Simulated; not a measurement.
Computed results, one entry a study.

**2H-WOS bilayer (AA) in a perpendicular field**

The cell holds 6 atoms: 2 S, 2 W and 2 O. Cell: a = 2.986 Å, b = 2.986 Å, c = 26.907 Å, α = 90.0°, β = 90.0°, γ = 120.0°. Regions: layer 1: 2H-WOS, 3 atoms (1 S, 1 W and 1 O); layer 2: 2H-WOS, 3 atoms (1 S, 1 W and 1 O). Vacuum lies along c.

- method: plane-wave DFT, r2SCAN-D4, built-in PAW (and 2 further levels or steps)
- program: unnamed code
- settings of one run: cutoff 500 eV, 18×18×1 k-mesh, smearing width 0.05 eV, 2 layers, stack 2H-WOS bilayer (AA), PAW set soft 2
- cost: 8 runs, 4.2 min in all on 4 threads of Intel Xeon Platinum 8375C at 2.90GHz (Ice Lake), shared host (the runs of this entry)
- notes: The program’s warnings: xc potential rough in thin density. Semilocal functionals give gaps that are too small, and excitons are not included. Spin-orbit coupling is left out, which matters for the bands of elements this heavy.
- gap without field: 0.149 eV
- ionisation energy, upper face: 6.59 eV
- electron affinity, upper face: 6.44 eV
- step between the vacuum levels: 3.17 eV
- equivalent conductor thickness, atoms held: 9.64 Å

The induced dipole equals that of a perfect conductor 9.64 Å thick, while the outer atoms lie 8.91 Å apart; an out-of-plane ε follows only once a thickness t is chosen, by 1 − 1/ε = 9.64 Å / t. The two faces differ: the vacuum level above lies 3.17 eV higher than the one below.

[Hosts, paths, dates, database ids (printed as entryN), source tags and the programs' standing remarks are cut or masked in the printed files.]

[Maps of the electrostatic potential energy from the program leave out the sawtooth potential of an applied field or a dipole correction, so their vacuum need not be flat; planar profiles and work functions include it.]
